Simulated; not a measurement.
# F-CC-F chair bilayer (AB) in a perpendicular field, part 4 of 4

What dipole does a perpendicular field induce in the F-CC-F chair bilayer (AB), and does the gap follow? A positive field points along +c.

Plane-wave DFT, PBE-D3(BJ), built-in PAW (the session's first sound run).

So far. Step 20 (Same geometry, cutoff 420 eV, functional HSE06 (run 2)): The dipole is -0.0217 e·Å. Step 22 (Response at this level): The induced dipole is that of a conductor 6.73 Å thick.

## 23. The same run with other settings

This step: plane-wave DFT, PBE-D3(BJ), built-in PAW.

An input spoilt on purpose, to show how the run answers: it repeats the earlier run at 0.1 V/Å with scf.occupations from method: fermi_dirac, width: 0.02585 to method: gaussian, width: 2.0, and scf.max_iter set to 75.

input.yaml

```yaml
crystal:
  lattice:
    - [2.5978529403, 0.0, 0.0]
    - [-1.2989264701, 2.2498066416, 0.0]
    - [0.0, 0.0, 27.1744836199]
  atoms:
    - { symbol: F, position: [0.6666666667, 0.3333333333, 0.3311930459] }
    - { symbol: C, position: [0.6666666667, 0.3333333333, 0.3816610032] }
    - { symbol: C, position: [0.3333333333, 0.6666666667, 0.399771972] }
    - { symbol: F, position: [0.3333333333, 0.6666666667, 0.4502288638] }
    - { symbol: F, position: [0.0, 0.0, 0.5497711362] }
    - { symbol: C, position: [0.0, 0.0, 0.600228028] }
    - { symbol: C, position: [0.6666666667, 0.3333333333, 0.6183389968] }
    - { symbol: F, position: [0.6666666667, 0.3333333333, 0.6688069541] }
kpoints:
  mp_grid: { grid: [24, 24, 1] }
  band_path:
    path: [[0, 0, 0], [0.5, 0, 0], [0.33333333, 0.33333333, 0], [0, 0, 0]]
    npoints: 16
hamiltonian:
  xc: pbe
  dispersion: d3bj
scf:
  occupations: { method: gaussian, width: 2.0 }
  convergence: { dr2_threshold: 1.0e-10 }
  max_iter: 75
efield:
  axis: 3
  dipole_correction: true
  ramp_position: 0.97
  ramp_width: 0.06
  amplitude: 0.1
output:
  write_potential: true
  write_density: true
  volumetric_format: npy
```

Command:

```sh
dft run input.yaml --threads 4 --pin off --max-ram 6144MiB --backend cpu --events-out ev --progress --plain --runs-dir out
```

Numbers of over 12 decimals in the logs are rounded to 6 here.

Output:

```text
band count auto-derived: 40 (N_el = 44.0; filled up to band 22; 30 by the electrons, moments and atoms)
[...]
Crystal: 8 atoms, lattice volume = 158.826 Å³
Basis set: ecut = 420 eV, 3181 PW (Γ)
Bands: 40, of which v1, the nominal top of the filled ones, is band 22 counted from 1 (21 counted from 0)
Symmetry: 6 space group operations
k-points: 61 of 576 (time reversal used)
[...]
SCF iter   1: F=—  HF=-4234.768321 eV  |F-HF|=—  |Δ(HF+E_count)|=         —  Δρ=8.42e-2  dr2=5.12e0  ethr=3.10e-3  p=0.034 e·Å  D=3.85e-2 V/Å  ΔV_dip=-1.05 eV  dr2_dipole=4.56e-4  V_vac-E_F(+/−)=7.27/5.89 eV  ⟨swp⟩=6.0  Hψ=11449  notcnv=0
[...]
SCF iter  11: F=-4233.346436 eV  HF=-4233.346436 eV  |F-HF|=2.91e-11  |Δ(HF+E_count)|=  2.55e-11  Δρ=1.20e-7  dr2=7.54e-12  ethr=1.00e-12  p=0.030 e·Å  D=3.37e-2 V/Å  ΔV_dip=-0.92 eV  dr2_dipole=1.64e-15  V_vac-E_F(+/−)=6.49/4.98 eV  ⟨swp⟩=12.7  Hψ=9673  notcnv=0
SCF 1 converged in 11 iterations: F = -4233.346436 eV  dr2 = 7.54e-12
[...]
SCF converged after 11 iterations
Free energy (F): -4233.346436 eV
[...]
Internal energy: -4232.944938 eV  (E = F + TS)
E sigma→0 (E₀):  -4233.145687 eV
Entropy (-TS):   -0.401497 eV (-50.187 meV/atom)
Fermi energy:    -0.377053 eV
Dipole field:    D = 0.033729 V/Å  (p = 0.029605 e·Å, saw-weighted, corrected)
Work function:   not extracted (applied field tilts the vacuum); planar V_es + V_field profile in the machine report
[...]
--- Band table (eV; the first three rows and the last of 61) ---
  k-point 0: bands = [... 18 lower, -2.3816, -2.3816, -2.3297, -2.3297, 0.7424, 1.0199, 4.7042, 5.0343, ... 14 higher]
  k-point 1: bands = [... 18 lower, -2.5093, -2.4570, -2.4263, -2.3742, 0.8458, 1.1246, 4.7533, 5.0571, ... 14 higher]
  k-point 2: bands = [... 18 lower, -2.8459, -2.7930, -2.5487, -2.4960, 1.1114, 1.3896, 4.8888, 5.1225, ... 14 higher]
  k-point 60: bands = [... 18 lower, -5.9901, -5.9764, -5.3945, -5.3352, 6.5668, 6.5804, 6.6200, 6.6373, ... 14 higher]
```

The job ended after 55 s (4 threads of Arm Neoverse N1, shared host; peak memory 0.68 GiB; 2.3 min of CPU time).

```tsv
quantity	this run	earlier run	difference
dipole along the normal (e·Å)	0.02961	0.02226	0.0073
gap along the path (eV)	3.072	2.918	0.15
smallest direct gap along the path (eV)	3.072	2.918	0.15
```

What moves beyond 0.01 in its unit (for the dipole 0.5 % and 5e-5 e·Å): dipole along the normal (+0.00735 e·Å), gap along the path (+0.154 eV) and smallest direct gap along the path (+0.154 eV).

The fault (a smearing of electronvolts) shows in the results, which are not taken further.

## 24. A changed input

An input spoilt on purpose, to show how the run answers: it repeats the earlier run at 0.1 V/Å with efield.amplitude from 0.1 to 0 and efield.dipole_correction from true to false, and scf.max_iter set to 75.

input.yaml: that of step 23 with these lines changed.

```diff
@@ -23,3 +23,3 @@
 scf:
-  occupations: { method: gaussian, width: 2.0 }
+  occupations: { method: fermi_dirac, width: 0.02585 }
   convergence: { dr2_threshold: 1.0e-10 }
@@ -28,6 +28,6 @@
   axis: 3
-  dipole_correction: true
+  dipole_correction: false
   ramp_position: 0.97
   ramp_width: 0.06
-  amplitude: 0.1
+  amplitude: 0
 output:
```

Output:

```text
Error: invalid value for `efield.amplitude`: is zero with dipole_correction: false — the section would apply nothing; set a non-zero amplitude, enable dipole_correction, or remove the block
```

The job ended after 0.04 s (4 threads; peak memory 0.06 GiB).

The input was rejected at the start.

The program's message: “Error: invalid value for `efield.amplitude`: is zero with dipole_correction: false — the section would apply nothing; set a non-zero amplitude, enable dipole_correction, or remove the block”

The fault put into the input: a field block that applies nothing.

## 25. Outcome

```json
{
  "gap without field": "3.09 eV",
  "ionisation energy, upper face": "7.69 eV",
  "electron affinity, upper face": "4.60 eV",
  "equivalent conductor thickness, atoms held": "6.89 Å",
  "equivalent conductor thickness, LDA": "6.91 Å",
  "equivalent conductor thickness, PBE": "6.89 Å",
  "equivalent conductor thickness, r2SCAN": "6.80 Å",
  "equivalent conductor thickness, HSE06": "6.73 Å"
}
```

**Reading.** The induced dipole equals that of a perfect conductor 6.89 Å thick, while the outer atoms lie 9.17 Å apart; an out-of-plane ε follows only once a thickness t is chosen, by 1 − 1/ε = 6.89 Å / t. The gap goes from 3.09 eV to 2.32 eV at 0.35 V/Å. In a field the lowest empty level of a wide-gap layer can be a state in the vacuum, whose place depends on the cell. Across the functionals the thickness runs from 6.73 to 6.91 Å; those runs use a coarser k-mesh, so they are to be compared with each other. With the field reversed the gap is 2.69 eV at -0.2 V/Å. Semilocal functionals give gaps that are too small, and excitons are not included.

[Logs are printed without paths, hosts, clocks, repeated set-up lines and the standing remarks that a program may print on its own settings, such as how far it seeks lower states.]

[Hosts, paths, dates, database ids (printed as entryN), source tags and the programs' standing remarks are cut or masked in the printed files.]

[Maps of the electrostatic potential energy from the program leave out the sawtooth potential of an applied field or a dipole correction, so their vacuum need not be flat; planar profiles and work functions include it.]
